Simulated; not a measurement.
# SiSe2 monolayer (2H) under uniaxial strain along the armchair direction, normal to a, with the width clamped, part 2 of 2

Aim: how do the optical modes of SiSe2 monolayer (2H) shift and split under this strain?

DFT PBE, scalar-relativistic, plane waves, PAW; PAW set soft_1.

So far, highest optical mode at the zone centre (no LO-TO term) (cm⁻¹): step 5 (modes at rest) 356.

### 6. A member of the series: uniaxial strain of +5 % along the armchair direction, normal to a, with the width clamped

The cell takes a uniaxial strain of +5 % along the armchair direction, normal to a, with the width clamped. The cell is held, and the atoms relax in it.

The input, input.yaml:

```yaml
crystal:
  lattice:
    - [3.4359137026, 0.0, 0.0]
    - [-1.7179568513, 3.1243679792, 0.0]
    - [0.0, 0.0, 30.46]
  atoms:
    - { symbol: Si, position: [0.3328359055, 0.665671811, 0.3282994091] }
    - { symbol: Se, position: [0.6669153806, 0.3338307612, 0.3804330801] }
    - { symbol: Se, position: [0.6669153806, 0.3338307612, 0.2761657381] }
  periodic: [true, true, false]
kpoints:
  mp_grid: { grid: [15, 15, 1] }
hamiltonian:
  xc: pbe
  pseudopotentials: { kind: paw, paw: { folder: soft_1 } }
scf:
  occupations: { method: methfessel_paxton, width: 0.2 }
output:
  forces: true
  stress: true
  eigenvalues: true
relax:
  adjacent_minimum: "off"
  f_tol: 0.001
  max_steps: 60
```

Run with:

```
dft run input.yaml --threads 4 --pin off --max-ram 16384MiB --backend cpu --events-out ev --progress --plain --runs-dir out
```

Numbers of over 12 decimals in the logs are rounded to 6 here.

What it wrote:

```text
[...]
--- Relaxed structure (5 steps of the walk, 5 accepted, 0 SCFs on fresh bases) ---
  F+E_penalty+E_count = -11573.70469392 eV   max|allowed force component| = 3.002e-4 eV/Å
  cell:  # Å, volume = 326.9899 Å³
    - [3.4359137026, 0.0, 0.0]
    - [-1.7179568513, 3.1243679792, 0.0]
    - [0.0, 0.0, 30.46]
  atoms:
    - { symbol: Si, position: [0.332202, 0.664403, 0.3282994091] }
    - { symbol: Se, position: [0.667232, 0.334465, 0.380423] }
    - { symbol: Se, position: [0.667232, 0.334465, 0.276176] }
[key lines of the parts left out:]
SCF converged after 3 iterations
Free energy (F): -11573.704694 eV
Fermi energy:    -5.393114 eV
P = ½ c Tr σ = -2.4696 N/m
```

It took 54 s on 4 threads of Arm Neoverse V1, shared host; peak memory 0.85 GiB; 3.5 min of CPU time.

Hardly anything moved in the relaxation; the energy changed by under 0.2 meV an atom.

Numbers from this step:

- area per atom: 3.578 Å²

The largest force component left is 0.30 meV/Å.

### 7. Zone-centre modes of the member: uniaxial strain of +5 % along the armchair direction, normal to a, with the width clamped

The zone-centre modes follow for uniaxial strain of +5 % along the armchair direction, normal to a, with the width clamped.

input.yaml, the sections that differ from step 6:

```yaml
crystal:
  lattice:
    - [3.4359137026, 0.0, 0.0]
    - [-1.7179568513, 3.1243679792, 0.0]
    - [0.0, 0.0, 30.46]
  atoms:
    - { symbol: Si, position: [0.332201685, 0.6644033699, 0.3282994091] }
    - { symbol: Se, position: [0.6672324909, 0.3344649817, 0.3804230669] }
    - { symbol: Se, position: [0.6672324909, 0.3344649817, 0.2761757513] }
  periodic: [true, true, false]
output:
  eigenvalues: true
phonons:
  method: dfpt
# kpoints, hamiltonian, scf: as in step 6
# relax: removed
```

What it wrote:

```text
[...]
Crystal: 3 atoms, lattice volume = 326.990 Å³
Basis set: ecut = 420 eV, 6303 PW (Γ), exchange–correlation on 48×48×432 points (8 copies of the dense FFT grid, shifted against one another)
Bands: 22, of which v1, the nominal top of the filled ones, is band 18 counted from 1 (17 counted from 0)
Symmetry: 4 space group operations
k-points: 64 of 225 (irreducible under 2 space group operations, time reversal used)
[...]
SCF iter  10: F=-11573.704694 eV  HF=-11573.704694 eV  |F-HF|=9.46e-11  |Δ(HF+E_count)|=   1.25e-9  S|Δr|=    0.00e0  Δρ=3.07e-8  dr2=3.72e-12  ethr=1.00e-12  ⟨swp⟩=14.7  Hψ=10855  notcnv=0
SCF 1 converged in 10 iterations: F = -11573.704694 eV  dr2 = 3.72e-12
[...]
SCF converged after 10 iterations
[...]
Free energy (F): -11573.704694 eV
[...]
Internal energy: -11573.706137 eV  (E = F + TS)
E sigma→0 (E₀):  -11573.705055 eV
Entropy (-TS):   0.001443 eV (0.481 meV/atom)
Fermi energy:    -5.393117 eV
[...]
--- Band table (eV; the first three rows and the last of 64) ---
  k-point 0: bands = [... 14 lower, -6.6285, -6.3454, -5.2295, -4.9513, -4.6457, -2.3058, -1.7821, -1.5399]
  k-point 1: bands = [... 14 lower, -7.2267, -6.4426, -5.6036, -5.0085, -4.1649, -2.4075, -1.6514, -1.2404]
  k-point 2: bands = [... 14 lower, -7.5548, -6.6902, -6.3604, -5.1629, -3.6736, -2.4965, -1.3257, -0.7203]
  k-point 63: bands = [... 14 lower, -9.8538, -9.4947, -7.4069, -6.0030, -4.5354, -2.4909, -1.2299, -0.5049]
[...]
ASR residual: 3.025e-5 → 0.000e0 eV/Å²; symmetrization residual: 1.948e-6 eV/Å²
[...]
ASR residual per site (eV/Å²): 3.01e-5 2.93e-5 3.02e-5
  Γ frequencies (cm⁻¹): -124.86 -113.69 0.00 0.00 0.00 157.80 199.02 226.44 349.74
[...]
```

Wall time 2.1 min (4 threads); peak memory 1.8 GiB; 8.1 min of CPU time.

Numbers from this step:

```yaml
sum_rule_residual_before_enforcement: 3.02e-5 eV/Å²
point_group: mm2
highest_optical_mode_at_the_zone_centre_no_lo_to_term: 349.7 cm⁻¹
lowest_optical_zone_centre_mode: -124.9 cm⁻¹
```

Patterns of degenerate modes are one choice out of their space. The modes at Γ (shares of kinetic energy by element, %) (negative means imaginary):

```tsv
mode	frequency (cm⁻¹)	symmetry	Si %	Se %
1	-124.9	B1	0	100
2	-113.7	A2	0	100
3	0.0	acoustic	15	85
4	0.0	acoustic	15	85
5	0.0	acoustic	15	85
6	157.8	A1	83	17
7	199.0	B2	85	15
8	226.4	A1	1	99
9	349.7	B1	85	15
```

Displacements in mode 1 (-124.9 cm⁻¹), the largest set to 1:
```
Si1  0.00  0.00  0.02
Se2  0.00 -1.00  0.00
Se3  0.00  1.00  0.00
```

Displacements in mode 9 (349.7 cm⁻¹), the largest set to 1:
```
Si1  0.00  0.00  1.00
Se2  0.00  0.00 -0.18
Se3  0.00  0.00 -0.18
```

The lowest optical mode is imaginary, 124.9i cm⁻¹, so the energy falls along it, and the highest lies at 349.7 cm⁻¹.

### 8. A member of the series: uniaxial strain of -3 % along the armchair direction, normal to a, with the width clamped

The cell takes a uniaxial strain of -3 % along the armchair direction, normal to a, with the width clamped. The cell is held, and the atoms relax in it.

input.yaml, the sections that differ from step 7:

```yaml
crystal:
  lattice:
    - [3.4359137026, 0.0, 0.0]
    - [-1.7179568513, 2.8863208951, 0.0]
    - [0.0, 0.0, 30.46]
  atoms:
    - { symbol: Si, position: [0.3328398805, 0.665679761, 0.3282994091] }
    - { symbol: Se, position: [0.6669133931, 0.3338267861, 0.3807706693] }
    - { symbol: Se, position: [0.6669133931, 0.3338267861, 0.2758281489] }
  periodic: [true, true, false]
output:
  forces: true
  stress: true
  eigenvalues: true
relax:
  adjacent_minimum: "off"
  f_tol: 0.001
  max_steps: 60
# kpoints, hamiltonian, scf: as in step 7
# phonons: removed
```

What it wrote:

```text
[...]
Crystal: 3 atoms, lattice volume = 302.076 Å³
Basis set: ecut = 420 eV, 5925 PW (Γ), exchange–correlation on 48×48×432 points (8 copies of the dense FFT grid, shifted against one another)
Bands: 22, of which v1, the nominal top of the filled ones, is band 18 counted from 1 (17 counted from 0)
Symmetry: 4 space group operations
[...]
--- Relaxed structure (5 steps of the walk, 5 accepted, 0 SCFs on fresh bases) ---
  F+E_penalty+E_count = -11573.74185578 eV   max|allowed force component| = 1.326e-4 eV/Å
  cell:  # Å, volume = 302.0764 Å³
    - [3.4359137026, 0.0, 0.0]
    - [-1.7179568513, 2.8863208951, 0.0]
    - [0.0, 0.0, 30.46]
  atoms:
    - { symbol: Si, position: [0.332478, 0.664956, 0.3282994091] }
    - { symbol: Se, position: [0.667094, 0.334189, 0.380888] }
    - { symbol: Se, position: [0.667094, 0.334189, 0.275711] }
[key lines of the parts left out:]
SCF converged after 2 iterations
Free energy (F): -11573.741856 eV
Fermi energy:    -5.115090 eV
P = ½ c Tr σ = 1.6970 N/m
```

The job ended after 48 s (4 threads; peak memory 0.8 GiB).

Hardly anything moved in the relaxation; the energy changed by under 0.2 meV an atom.

Numbers from this step:

```
area per atom : 3.306 Å²
```

The largest force component left is 0.13 meV/Å.

### 9. Modes of this member: uniaxial strain of -3 % along the armchair direction, normal to a, with the width clamped

The zone-centre modes follow for uniaxial strain of -3 % along the armchair direction, normal to a, with the width clamped.

input.yaml, the sections that differ from step 8:

```yaml
crystal:
  lattice:
    - [3.4359137026, 0.0, 0.0]
    - [-1.7179568513, 2.8863208951, 0.0]
    - [0.0, 0.0, 30.46]
  atoms:
    - { symbol: Si, position: [0.3324779776, 0.6649559552, 0.3282994091] }
    - { symbol: Se, position: [0.6670943445, 0.334188689, 0.3808879124] }
    - { symbol: Se, position: [0.6670943445, 0.334188689, 0.2757109058] }
  periodic: [true, true, false]
output:
  eigenvalues: true
phonons:
  method: dfpt
# kpoints, hamiltonian, scf: as in step 8
# relax: removed
```

What it wrote:

```text
[...]
Crystal: 3 atoms, lattice volume = 302.076 Å³
Basis set: ecut = 420 eV, 5925 PW (Γ), exchange–correlation on 48×48×432 points (8 copies of the dense FFT grid, shifted against one another)
Bands: 22, of which v1, the nominal top of the filled ones, is band 18 counted from 1 (17 counted from 0)
Symmetry: 4 space group operations
[...]
k-point 63: bands = [... 14 lower, -9.8495, -9.5853, -7.5137, -6.1920, -4.2040, -2.2556, -0.0981, 0.2261]
  ° read free of the cell's end (the report's vacuum.weakly_bound_levels)
[...]
ASR residual: 1.553e-5 → 0.000e0 eV/Å²; symmetrization residual: 1.880e-6 eV/Å²
[...]
ASR residual per site (eV/Å²): 1.55e-5 1.11e-5 1.20e-5
  Γ frequencies (cm⁻¹): -96.47 -92.33 0.00 0.00 0.00 203.11 204.76 219.76 347.08
[...]
[key lines of the parts left out:]
SCF converged after 11 iterations
Free energy (F): -11573.741856 eV
Fermi energy:    -5.115093 eV
```

Run time: 2.1 min. Hardware: 4 threads; peak memory 1.7 GiB.

This step gave:

```yaml
sum_rule_residual_before_enforcement: 1.55e-5 eV/Å²
highest_optical_mode_at_the_zone_centre_no_lo_to_term: 347.1 cm⁻¹
lowest_optical_zone_centre_mode: -96.47 cm⁻¹
```

Patterns of degenerate modes are one choice out of their space. Modes at Γ, with each element's share of the kinetic energy (negative means imaginary):

```tsv
mode	frequency (cm⁻¹)	symmetry	Si %	Se %
1	-96.5	A2	0	100
2	-92.3	B1	0	100
3	0.0	acoustic	15	85
4	0.0	acoustic	15	85
5	0.0	acoustic	15	85
6	203.1	A1	5	95
7	204.8	B2	85	15
8	219.8	A1	80	20
9	347.1	B1	85	15
```

The lowest optical mode is imaginary, 96.5i cm⁻¹, so the energy falls along it, and the highest lies at 347.1 cm⁻¹.

For the highest optical mode at the zone centre (no LO-TO term), step 5 gave 356 cm⁻¹; this run, with strain -3 %, gives 347 cm⁻¹ (-2 %).

### 10. All members side by side

The members are set side by side, also those not shown above.

Energies are extrapolated to zero smearing, and E0 is that at rest; imaginary frequencies occur in the series; the cell is clamped and the atoms are relaxed; all runs use 15×15×1 k points and Methfessel-Paxton smearing of 0.2 eV. State of the crystal along the series:

```tsv
strain (%)	E - E0 (meV/atom)
-3	8.707
-2	3.852
-1	0.965
0	0
1	0.8694
2	3.471
3	7.701
4	13.46
5	20.66
```

Optical modes are counted from below at rest and tracked from member to member by their patterns, and modes that stay within 0.3 cm⁻¹ of each other stand once; labels, where given, are those at rest, then, where named, those of the strained cell; imaginary frequencies occur in the series; the cell is clamped and the atoms are relaxed; all runs use 15×15×1 k points and Methfessel-Paxton smearing of 0.2 eV. Optical modes along the series:

```tsv
strain (%)	optical mode 1 E'' single part (cm⁻¹)	optical mode 2 E'' to A2 single part (cm⁻¹)	optical mode 3 E' to A1 single part (cm⁻¹)	optical mode 4 E' single part (cm⁻¹)	optical mode 5 A1' to A1 (cm⁻¹)	optical mode 6 A2'' (cm⁻¹)
-3	-92.33	-96.47	219.8	204.8	203.1	347.1
-2	-97.69	-100.7	215.2	203.9	207.3	351.5
-1	-102.4	-104	208	203.1	213	354.4
0	-106.7	-106.7	202.1	202.1	216	355.9
1	-110.7	-108.8	194.9	201.1	218.5	356.2
2	-114.4	-110.6	186.9	200.2	220.6	355.8
3	-118	-111.9	177.9	199.7	222.4	354.5
4	-121.5	-112.9	168.3	199.3	224.3	352.5
5	-124.9	-113.7	157.8	199	226.4	349.7
```

Value and slope at zero strain of a cubic (a lower polynomial where under five rows exist) through the rows within 2 % of rest. Slopes at rest:

```tsv
mode	frequency (cm⁻¹)	shift per percent of strain (cm⁻¹)
optical mode 3 E' to A1 single part	201.8	-6.37
optical mode 4 E' single part	202.1	-1.02
optical mode 5 A1' to A1	216.2	2.56
optical mode 6 A2''	355.9	0.9
```

### 11. What came out

| Item | Value |
| --- | --- |
| members | 9 |
| highest optical mode at the zone centre (no LO-TO term), at rest | 355.9 cm⁻¹ |
| optical mode 3 E' to A1 single part, shift per percent | -6.37 cm⁻¹ |
| optical mode 4 E' single part, shift per percent | -1.02 cm⁻¹ |
| optical mode 5 A1' to A1, shift per percent | 2.56 cm⁻¹ |
| optical mode 6 A2'', shift per percent | 0.90 cm⁻¹ |

**Reading.** The strain lowers the symmetry: the level at 202.1 cm⁻¹ splits, into 157.8 and 199.0 cm⁻¹ at +5 %. Within 2 % of rest optical mode 5 A1' to A1 and optical mode 6 A2'' bend away from a straight line, so a single slope holds only near rest. The fastest shift in the table of slopes is -6.4 cm⁻¹ for each percent (optical mode 3 E' to A1 single part). The width is clamped, so the contraction across the strain that a free sheet shows is left out. A mode is imaginary at strain (%) -3, -2, -1, 0, 1, 2, 3, 4 and 5, where this structure is not a minimum. The patterns mix along the series (least overlap between neighbouring members 0.59), so columns can swap where modes come close. These are harmonic frequencies at zero temperature: anharmonic shifts, linewidths and thermal expansion are left out. With no gap, or one that is small against the smearing, the frequencies hang on the k mesh and the smearing, most of all near Kohn anomalies. A semilocal functional can close a gap that the real compound would have, so the metallic treatment may be an artefact of the level. The starting cell was built on a prototype and not taken from a measurement. Only the zone centre was solved, so an instability at another wavevector cannot show here.

[Logs are printed without paths, hosts, clocks, repeated set-up lines and the standing remarks that a program may print on its own settings, such as how far it seeks lower states.]

[Hosts, paths, dates, database ids (printed as entryN), source tags and the programs' standing remarks are cut or masked in the printed files.]
